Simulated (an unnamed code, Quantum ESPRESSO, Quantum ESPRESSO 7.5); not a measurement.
# Work function of Al(100), 5 layers, one monolayer of C on hollow sites

How much energy does it take to lift an electron out of Al(100), 5 layers, one monolayer of C on hollow sites, and how far do the settings matter?

Main program and level: Quantum ESPRESSO 7.5; plane-wave DFT, PBE, GBRV ultrasoft pseudopotentials (geometry and cross-check by the unnamed code with PAW datasets; geometry under PBE).

## Step 1: The structure

The cell holds 6 atoms: 5 Al and 1 C. Its edges and angles: a = 2.864 Å, b = 2.864 Å, c = 27.100 Å, α = 90.0°, β = 90.0°, γ = 90.0°. It derives from Al. Vacuum lies along c.

## Step 2: Geometry from the unnamed code

The geometry comes first, from a plane-wave PAW code, so that the later runs on this slab share one structure.

input.yaml reads:

```yaml
crystal:
  lattice:
    - [2.8637824638, 0.0, 0.0]
    - [0.0, 2.8637824638, 0.0]
    - [0.0, 0.0, 27.1]
  atoms:
    - { symbol: Al, position: [0.0, 0.0, 0.3062730627] }
    - { symbol: Al, position: [0.5, 0.5, 0.38099631] }
    - { symbol: Al, position: [0.0, 0.0, 0.4557195572] }
    - { symbol: Al, position: [0.5, 0.5, 0.5304428044] }
    - { symbol: Al, position: [0.0, 0.0, 0.6051660517] }
    - { symbol: C, position: [0.5, 0.5, 0.6312585528] }
kpoints:
  mp_grid: { grid: [8, 8, 1] }
hamiltonian:
  xc: pbe
scf:
  occupations: { method: fermi_dirac, width: 0.1 }
  convergence: { dr2_threshold: 1.0e-08 }
efield:
  axis: 3
  dipole_correction: true
  ramp_position: 0.97
  ramp_width: 0.04
relax:
  f_tol: 0.01
  constraints: [{ sites: [0, 1, 2] }]
output:
  write_potential: true
  write_density: true
  volumetric_format: npy
```

Run with:

```
> dft run input.yaml --threads 2 --pin off --max-ram 4096MiB --backend cpu --events-out ev --progress --plain --runs-dir out
```

Numbers of over 12 decimals in the logs are rounded to 6 here.

Output:

```text
Engine: dft, aarch64-unknown-linux-gnu
Pseudopotentials: kind: paw
Pseudopotential: Al, paw, valence charge 3, recommended cutoff 420 eV (normal), Al.paw
Pseudopotential: C, paw, valence charge 4, recommended cutoff 420 eV (normal), C.paw
Functional definition: PBE
  parameter kappa = 0.804
  parameter beta = 0.066725
  exchange = pbe_x(kappa = kappa, mu = beta*pi^2/3)
  correlation = pbe_c(beta = beta)
Crystal: 6 atoms, lattice volume = 222.254 Å³
Basis set: ecut = 420 eV, 4343 PW (Γ), exchange–correlation on 40×40×384 points (8 copies of the dense FFT grid, shifted against one another)
Bands: 16, of which v1, the nominal top of the filled ones, is band 10 counted from 1 (9 counted from 0)
Symmetry: 8 space group operations
Space group: P4mm (ITA 99), of the structure as read, at distance tolerance 6.1e-5 Å
k-points: 15 of 64
Non-local potential: Al, projectors of the file, l = 0: 2, l = 1: 2, l = 2: 1
Non-local potential: C, projectors of the file, l = 0: 2, l = 1: 2, l = 2: 1
PAW form: soft (Blöchl's): semilocal exchange-correlation on the pseudo side does not see the compensation charge
PAW one-centre angular grid: Al, 110 points (default); XC on 64 Gauss nodes
PAW one-centre angular grid: C, 110 points (default); XC on 64 Gauss nodes
Initial density: superposition of atomic densities (neutral atoms: chi_scale 0, normalization atom), corrected by the library's trained network
Initial wavefunctions: pseudopotential atomic-orbital guess
Functional: x = pbe(κ = 0.804, μ = 0.219515), c = pbe(β = 0.066725)
SCF iter   1: F=—  HF=-2935.257984 eV  |F-HF|=—  |Δ(HF+E_count)|=         —  Δρ=2.73e-3  dr2=6.11e-1  ethr=1.77e-3  p=-0.095 e·Å  D=-7.74e-2 V/Å  ΔV_dip=2.10 eV  dr2_dipole=2.62e-1  V_vac-E_F(+/−)=6.14/4.04 eV  ⟨swp⟩=8.4  Hψ=1877  notcnv=0
efield: sawtooth ramp at fractional position 0.9700 (set: `efield.ramp_position`, or a place that a band, a saddle search or an elastic batch's reference lends), width 0.0400; the density the first Hamiltonian is built on has a dipole p = -0.095 e·Å; the dipole correction subtracts the counter field D = -7.74e-2 V/Å, which shifts the + side's vacuum level by +2.10 eV against the − side's; the planar-averaged density in the ramp window peaks in size at 1.1e-5 e/Å³
preconditioner: auto → LDOS  [metal: Δε(μ)=0.152 eV  Ē_g=7.249 eV  σ=0.100 eV  W_gap=0.34  n_scr=14 (ndim 8)  ℏωp=10.9 eV  f_vac=0.518  D(μ)=2.52/eV (n_scr^D=12)  β→1.0]
SCF iter   2: F=—  HF=-2935.245760 eV  |F-HF|=—  |Δ(HF+E_count)|=   1.22e-2  Δρ=1.95e-3  dr2=1.70e-1  ethr=1.77e-3  p=-0.068 e·Å  D=-5.57e-2 V/Å  ΔV_dip=1.51 eV  dr2_dipole=3.96e-2  V_vac-E_F(+/−)=5.88/4.37 eV  ⟨swp⟩=1.5  Hψ=372  notcnv=0  defer=3
SCF iter   3: F=—  HF=-2935.236874 eV  |F-HF|=—  |Δ(HF+E_count)|=   8.89e-3  Δρ=3.08e-4  dr2=3.64e-3  ethr=8.95e-4  p=-0.070 e·Å  D=-5.68e-2 V/Å  ΔV_dip=1.54 eV  dr2_dipole=1.40e-3  V_vac-E_F(+/−)=5.89/4.35 eV  ⟨swp⟩=1.6  Hψ=253  notcnv=0  defer=3
SCF iter   4: F=—  HF=-2935.236953 eV  |F-HF|=—  |Δ(HF+E_count)|=   7.87e-5  Δρ=1.05e-4  dr2=7.76e-5  ethr=1.92e-5  p=-0.068 e·Å  D=-5.51e-2 V/Å  ΔV_dip=1.49 eV  dr2_dipole=1.96e-9  V_vac-E_F(+/−)=5.86/4.37 eV  ⟨swp⟩=2.2  Hψ=346  notcnv=0  defer=3
SCF iter   5: F=—  HF=-2935.237252 eV  |F-HF|=—  |Δ(HF+E_count)|=   2.99e-4  Δρ=4.12e-5  dr2=7.10e-6  ethr=4.08e-7  p=-0.067 e·Å  D=-5.47e-2 V/Å  ΔV_dip=1.48 eV  dr2_dipole=4.69e-7  V_vac-E_F(+/−)=5.85/4.37 eV  ⟨swp⟩=2.6  Hψ=413  notcnv=0  defer=3
SCF iter   6: F=—  HF=-2935.237262 eV  |F-HF|=—  |Δ(HF+E_count)|=   1.01e-5  Δρ=1.07e-5  dr2=1.60e-6  ethr=3.74e-8  p=-0.067 e·Å  D=-5.45e-2 V/Å  ΔV_dip=1.48 eV  dr2_dipole=1.30e-7  V_vac-E_F(+/−)=5.85/4.37 eV  ⟨swp⟩=2.3  Hψ=373  notcnv=0  defer=3
SCF iter   7: F=—  HF=-2935.237262 eV  |F-HF|=—  |Δ(HF+E_count)|=   1.94e-7  Δρ=3.16e-6  dr2=8.32e-8  ethr=8.42e-9  p=-0.067 e·Å  D=-5.45e-2 V/Å  ΔV_dip=1.48 eV  dr2_dipole=1.11e-9  V_vac-E_F(+/−)=5.84/4.37 eV  ⟨swp⟩=1.3  Hψ=265  notcnv=0  defer=3
SCF iter   8: F=-2935.237262 eV  HF=-2935.237262 eV  |F-HF|=1.18e-9  |Δ(HF+E_count)|=   8.61e-9  Δρ=1.03e-6  dr2=9.97e-9  ethr=5.26e-11  p=-0.067 e·Å  D=-5.44e-2 V/Å  ΔV_dip=1.48 eV  dr2_dipole=1.66e-9  V_vac-E_F(+/−)=5.84/4.37 eV  ⟨swp⟩=10.3  Hψ=1690  notcnv=0
SCF 1 converged in 8 iterations: F = -2935.237262 eV  dr2 = 9.97e-9
  greatest PAW one-centre occupation: 0.709 electrons in one spin orbital (limit 2), on the C atom at site 5 (counted from 0), in its partial waves of l = 0
relax step   1: F+E_penalty+E_count = -2935.23726216 eV  Δ(F+E_penalty+E_count) = +0.000e0 eV  max|allowed force component| = 2.253e0 eV/Å  Δτ_max = 0.0000 Å  (8 SCF iters, accepted)
Initial density: handed on by an earlier stage of this run
Initial wavefunctions: those handed on with the density
SCF iter   1: F=—  HF=-2935.922669 eV  |F-HF|=—  |Δ(HF+E_count)|=         —  Δρ=1.45e-2  dr2=2.32e0  ethr=3.10e-3  p=-0.067 e·Å  D=-5.44e-2 V/Å  ΔV_dip=1.48 eV  dr2_dipole=6.28e-1  V_vac-E_F(+/−)=6.06/4.59 eV  ⟨swp⟩=4.0  Hψ=972  notcnv=0
efield: sawtooth ramp at fractional position 0.9700 (set: `efield.ramp_position`, or a place that a band, a saddle search or an elastic batch's reference lends), width 0.0400; the density the first Hamiltonian is built on has a dipole p = -0.067 e·Å; the dipole correction subtracts the counter field D = -5.44e-2 V/Å, which shifts the + side's vacuum level by +1.48 eV against the − side's; the planar-averaged density in the ramp window peaks in size at 5.3e-8 e/Å³
preconditioner: auto → LDOS  [metal: Δε(μ)=0.161 eV  Ē_g=7.488 eV  σ=0.100 eV  W_gap=0.38  n_scr=14 (ndim 8)  ℏωp=10.9 eV  f_vac=0.518  D(μ)=2.45/eV (n_scr^D=12)  β→1.0]
SCF iter   2: F=—  HF=-2935.771480 eV  |F-HF|=—  |Δ(HF+E_count)|=   1.51e-1  Δρ=4.83e-3  dr2=1.38e-1  ethr=3.10e-3  p=-0.040 e·Å  D=-3.26e-2 V/Å  ΔV_dip=0.88 eV  dr2_dipole=5.13e-2  V_vac-E_F(+/−)=5.29/4.41 eV  ⟨swp⟩=2.3  Hψ=564  notcnv=0  defer=2
SCF iter   3: F=—  HF=-2935.770975 eV  |F-HF|=—  |Δ(HF+E_count)|=   5.05e-4  Δρ=2.27e-3  dr2=3.09e-2  ethr=7.28e-4  p=-0.047 e·Å  D=-3.80e-2 V/Å  ΔV_dip=1.03 eV  dr2_dipole=4.29e-3  V_vac-E_F(+/−)=5.41/4.38 eV  ⟨swp⟩=2.3  Hψ=451  notcnv=0  defer=2
SCF iter   4: F=—  HF=-2935.766187 eV  |F-HF|=—  |Δ(HF+E_count)|=   4.79e-3  Δρ=3.48e-4  dr2=1.97e-3  ethr=1.63e-4  p=-0.043 e·Å  D=-3.54e-2 V/Å  ΔV_dip=0.96 eV  dr2_dipole=6.05e-4  V_vac-E_F(+/−)=5.33/4.37 eV  ⟨swp⟩=2.4  Hψ=387  notcnv=0  defer=2
[...]
SCF iter   7: F=—  HF=-2936.319212 eV  |F-HF|=—  |Δ(HF+E_count)|=   1.11e-5  Δρ=4.72e-6  dr2=1.23e-7  ethr=7.74e-9  p=-0.001 e·Å  D=-1.03e-3 V/Å  ΔV_dip=0.03 eV  dr2_dipole=3.04e-8  V_vac-E_F(+/−)=4.37/4.34 eV  ⟨swp⟩=2.1  Hψ=388  notcnv=0  defer=3
SCF iter   8: F=-2936.319212 eV  HF=-2936.319212 eV  |F-HF|=1.69e-8  |Δ(HF+E_count)|=   1.27e-7  Δρ=1.13e-6  dr2=5.72e-9  ethr=5.26e-11  p=-0.001 e·Å  D=-1.05e-3 V/Å  ΔV_dip=0.03 eV  dr2_dipole=6.25e-12  V_vac-E_F(+/−)=4.37/4.34 eV  ⟨swp⟩=8.1  Hψ=1719  notcnv=0
SCF 3 converged in 8 iterations: F = -2936.319212 eV  dr2 = 5.72e-9
  greatest PAW one-centre occupation: 0.686 electrons in one spin orbital (limit 2), on the C atom at site 5 (counted from 0), in its partial waves of l = 0
relax step   3: F+E_penalty+E_count = -2936.31921184 eV  Δ(F+E_penalty+E_count) = -5.528e-1 eV  max|allowed force component| = 1.577e0 eV/Å  Δτ_max = 0.1950 Å  (8 SCF iters, accepted)
[...]
relax step   4: F+E_penalty+E_count = -2936.53965954 eV  Δ(F+E_penalty+E_count) = -2.204e-1 eV  max|allowed force component| = 4.981e-1 eV/Å  Δτ_max = 0.1964 Å  (8 SCF iters, accepted)
[...]
relax step   5: F+E_penalty+E_count = -2936.61103685 eV  Δ(F+E_penalty+E_count) = -7.138e-2 eV  max|allowed force component| = 7.325e-2 eV/Å  Δτ_max = 0.2000 Å  (9 SCF iters, accepted)
[...]
relax step   6: F+E_penalty+E_count = -2936.61499761 eV  Δ(F+E_penalty+E_count) = -3.961e-3 eV  max|allowed force component| = 4.187e-2 eV/Å  Δτ_max = 0.0547 Å  (8 SCF iters, accepted)
SCF iter   1: F=—  HF=-2936.615481 eV  |F-HF|=—  |Δ(HF+E_count)|=         —  Δρ=6.13e-4  dr2=3.38e-3  ethr=1.59e-4  p=0.045 e·Å  D=3.65e-2 V/Å  ΔV_dip=-0.99 eV  dr2_dipole=1.28e-4  V_vac-E_F(+/−)=3.26/4.25 eV  ⟨swp⟩=3.0  Hψ=752  notcnv=0  defer=4
efield: sawtooth ramp at fractional position 0.9700 (set: `efield.ramp_position`, or a place that a band, a saddle search or an elastic batch's reference lends), width 0.0400; the density the first Hamiltonian is built on has a dipole p = 0.045 e·Å; the dipole correction subtracts the counter field D = 3.65e-2 V/Å, which shifts the + side's vacuum level by -0.99 eV against the − side's; the planar-averaged density in the ramp window peaks in size at 1.3e-7 e/Å³
preconditioner: auto → LDOS  [metal: Δε(μ)=0.130 eV  Ē_g=7.525 eV  σ=0.100 eV  W_gap=0.30  n_scr=14 (ndim 8)  ℏωp=10.9 eV  f_vac=0.529  D(μ)=2.29/eV (n_scr^D=10)  β→1.0]
SCF iter   2: F=—  HF=-2936.615163 eV  |F-HF|=—  |Δ(HF+E_count)|=   3.18e-4  Δρ=4.13e-4  dr2=1.60e-3  ethr=1.78e-5  p=0.046 e·Å  D=3.76e-2 V/Å  ΔV_dip=-1.02 eV  dr2_dipole=2.91e-5  V_vac-E_F(+/−)=3.24/4.25 eV  ⟨swp⟩=2.2  Hψ=511  notcnv=0  defer=4
SCF iter   3: F=—  HF=-2936.614969 eV  |F-HF|=—  |Δ(HF+E_count)|=   1.93e-4  Δρ=4.90e-5  dr2=1.72e-5  ethr=8.44e-6  p=0.045 e·Å  D=3.70e-2 V/Å  ΔV_dip=-1.00 eV  dr2_dipole=4.15e-6  V_vac-E_F(+/−)=3.25/4.25 eV  ⟨swp⟩=2.3  Hψ=382  notcnv=0  defer=4
SCF iter   4: F=—  HF=-2936.615210 eV  |F-HF|=—  |Δ(HF+E_count)|=   2.41e-4  Δρ=1.04e-5  dr2=5.67e-7  ethr=9.05e-8  p=0.045 e·Å  D=3.70e-2 V/Å  ΔV_dip=-1.00 eV  dr2_dipole=3.18e-9  V_vac-E_F(+/−)=3.25/4.25 eV  ⟨swp⟩=2.5  Hψ=418  notcnv=0  defer=4
SCF iter   5: F=—  HF=-2936.615218 eV  |F-HF|=—  |Δ(HF+E_count)|=   8.12e-6  Δρ=3.20e-6  dr2=5.79e-8  ethr=2.98e-9  p=0.045 e·Å  D=3.70e-2 V/Å  ΔV_dip=-1.00 eV  dr2_dipole=2.02e-9  V_vac-E_F(+/−)=3.25/4.25 eV  ⟨swp⟩=2.3  Hψ=397  notcnv=0  defer=4
SCF iter   6: F=—  HF=-2936.615218 eV  |F-HF|=—  |Δ(HF+E_count)|=   6.44e-8  Δρ=5.89e-7  dr2=1.01e-8  ethr=5.26e-11  p=0.045 e·Å  D=3.70e-2 V/Å  ΔV_dip=-1.00 eV  dr2_dipole=2.89e-9  V_vac-E_F(+/−)=3.25/4.25 eV  ⟨swp⟩=9.7  Hψ=1560  notcnv=0
SCF iter   7: F=-2936.615218 eV  HF=-2936.615218 eV  |F-HF|=2.70e-10  |Δ(HF+E_count)|=   4.41e-9  Δρ=2.39e-7  dr2=6.19e-10  ethr=5.26e-11  p=0.045 e·Å  D=3.70e-2 V/Å  ΔV_dip=-1.00 eV  dr2_dipole=1.32e-10  V_vac-E_F(+/−)=3.25/4.25 eV  ⟨swp⟩=8.1  Hψ=1305  notcnv=0
SCF 7 converged in 7 iterations: F = -2936.615218 eV  dr2 = 6.19e-10
  greatest PAW one-centre occupation: 0.675 electrons in one spin orbital (limit 2), on the C atom at site 5 (counted from 0), in its partial waves of l = 0
relax step   7: F+E_penalty+E_count = -2936.61521835 eV  Δ(F+E_penalty+E_count) = -2.207e-4 eV  max|allowed force component| = 5.379e-3 eV/Å  Δτ_max = 0.0111 Å  (7 SCF iters, accepted)
NSCF: frozen V_eff on 15 k-points
the band table was solved once a step of the walk had ended and its energy, with any forces and stress, was formed, with the checks that follow a solve (2081 applications of the Hamiltonian). They found nothing against the state; the energy, forces and stress were not computed again (output.eigenvalues in the input reference)
WARN: The input density's exchange-correlation potential varies sharply where the density is thin. Do not read a vacuum level from v_tot or v_xc, or from such a field of the output density. On a cell that repeats whose density bears no net charge and no dipole along the vacuum's axis use v_es (v_loc + v_h of the components); under efield.dipole_correction with no amplitude use v_es + v_field, which holds any external [...]
SCF converged after 7 iterations
Free energy (F): -2936.615218 eV
Harris-Foulkes:  -2936.615218 eV  (|F-HF|=2.70e-10)
Internal energy: -2936.539188 eV  (E = F + TS)
E sigma→0 (E₀):  -2936.577203 eV
Entropy (-TS):   -0.076031 eV (-12.672 meV/atom)
Fermi energy:    1.002341 eV
Dipole field:    D = 0.036980 V/Å  (p = 0.045421 e·Å, saw-weighted, corrected)
Work function:   Φ+ = 3.2524 eV   Φ− = 4.2545 eV
Levels:          The Fermi level and band energies are counted from a zero that moves with the ramp; work functions are not
--- Per-component energies (eV) ---
  E_band       = -72.739904
  E_kinetic    = 204.859421
  E_local      = -6894.625190  (includes V_loc(G=0)·N_el)
  E_nonlocal   = 78.752576
  E_hartree    = 3383.579180
  E_xc         = -246.826504
  E_vxc        = -204.399760  (∫ρ·V_xc dr)
  E_paw        = -2435.676573  (= ΣΔE_a)
  E_vpaw       = -24.563291  (= ΣTr[D̂ρ^β])
  E_aug_tail   = -0.000005  (compensation charges beyond the density's cutoff)
  E_efield     = 0.000840  (sawtooth field / dipole correction)
  E_vefield    = 0.078441  (∫n·V_field dr)
  E_ewald      = 2973.397067
  E_smearing   = -0.076031  (= −TS)
  E_closure    = -0.000000  (closes the sum)
  Σ components = -2936.615218   (vs F -2936.615218, Δ=0.00e0)
--- Forces (eV/Å), atoms counted from 1 ---
  atom   1  Al     0.00000000     0.00000000    -0.17581588
  atom   2  Al    -0.00000000     0.00000000     0.31372522
  atom   3  Al     0.00000000     0.00000000    -0.13531036
  atom   4  Al     0.00000000     0.00000000    -0.00537941
  atom   5  Al    -0.00000000     0.00000000    -0.00190051
  atom   6  C      0.00000000     0.00000000     0.00466182
  max |Σ_I F_I| component: 1.91e-5 eV/Å
--- Band table (eV; the first three rows and the last of 15) ---
  k-point 0: bands = [... 6 lower, 0.4888, 0.4888, 0.7986, 3.0612, 4.0551, 4.7031, 5.1117, 6.0271, ... 2 higher]
  k-point 1: bands = [... 6 lower, -0.9490, 0.5938, 1.1516, 3.1954, 3.5116, 4.2260, 4.5933, 4.9848, ... 2 higher]
  k-point 2: bands = [... 6 lower, -0.9777, 0.0676, 0.8675, 1.2944, 1.9184, 3.2549, 4.1550, 4.8247, ... 2 higher]
  k-point 14: bands = [... 6 lower, -0.4566, -0.3383, -0.3383, 0.0762, 0.3190, 1.4148, 1.7859, 1.7859, ... 2 higher]
--- Relaxed structure (7 steps of the walk, 7 accepted, 0 SCFs on fresh bases) ---
  F+E_penalty+E_count = -2936.61521835 eV   max|allowed force component| = 5.379e-3 eV/Å
  atoms:
    - { symbol: Al, position: [0.0, 0.0, 0.3062730627] }
    - { symbol: Al, position: [0.5, 0.5, 0.380996] }
    - { symbol: Al, position: [0.0, 0.0, 0.455720] }
    - { symbol: Al, position: [0.5, 0.5, 0.526994] }
    - { symbol: Al, position: [0, 0.0, 0.605762] }
    - { symbol: C, position: [0.5, 0.5, 0.601542] }
```

Run time: 18 s. Hardware: 2 threads of Arm Neoverse V2, shared host; peak memory 0.38 GiB; 34 s of CPU time.

Step by step:

| step | energy less that of the first step (eV) | largest force component (eV/Å) |
| --- | --- | --- |
| 1 | 0.0000 | 2.2535 |
| 2 | -0.5291 | 2.1972 |
| 3 | -1.0819 | 1.5766 |
| 4 | -1.3024 | 0.4981 |
| 5 | -1.3738 | 0.0733 |
| 6 | -1.3777 | 0.0419 |
| 7 | -1.3780 | 0.0054 |

Forces are held to the 8 operations that the run works with; a distortion that breaks them can't arise in this run.

The atoms that moved most (Å):

| atom | dx | dy | dz | length |
| --- | --- | --- | --- | --- |
| C6 | 0.000 | 0.000 | -0.805 | 0.805 |
| Al4 | 0.000 | 0.000 | -0.093 | 0.093 |
| Al5 | 0.000 | 0.000 | 0.016 | 0.016 |

Final coordinates:

```cif
data_structure
_symmetry_space_group_name_H-M 'P 1'
_symmetry_Int_Tables_number 1
_cell_length_a 2.8638
_cell_length_b 2.8638
_cell_length_c 27.1000
_cell_angle_alpha 90.000
_cell_angle_beta 90.000
_cell_angle_gamma 90.000
_cell_volume 222.25
loop_
_atom_site_label
_atom_site_type_symbol
_atom_site_fract_x
_atom_site_fract_y
_atom_site_fract_z
_atom_site_occupancy
Al1 Al 0.00000 0.00000 0.30627 1
Al2 Al 0.50000 0.50000 0.38100 1
Al3 Al 0.00000 0.00000 0.45572 1
Al4 Al 0.50000 0.50000 0.52699 1
Al5 Al 0.00000 0.00000 0.60576 1
C6 C 0.50000 0.50000 0.60154 1
```

The relaxation lowers the energy by 230 meV an atom. Held were the atoms numbered 1, 2 and 3; the forces quoted are those on the free ones.

Numbers from this step:

```
free energy                     : -2936.6152 eV
energy at zero smearing         : -2936.5772 eV
smearing term TS                : 0.07603 eV
Fermi energy                    : 1.002 eV
symmetry operations             : 8
work function of the upper face : 3.252 eV
work function of the lower face : 4.255 eV
dipole along the normal         : 0.04542 e·Å
```

(Continued in part 2 of 5.)

[Logs are printed without paths, hosts, clocks, repeated set-up lines and the standing remarks that a program may print on its own settings, such as how far it seeks lower states.]

[Hosts, paths, dates, database ids (printed as entryN), source tags and the programs' standing remarks are cut or masked in the printed files.]

[Maps of the electrostatic potential energy from the unnamed code leave out the sawtooth potential of an applied field or a dipole correction, so their vacuum need not be flat; planar profiles and work functions include it.]
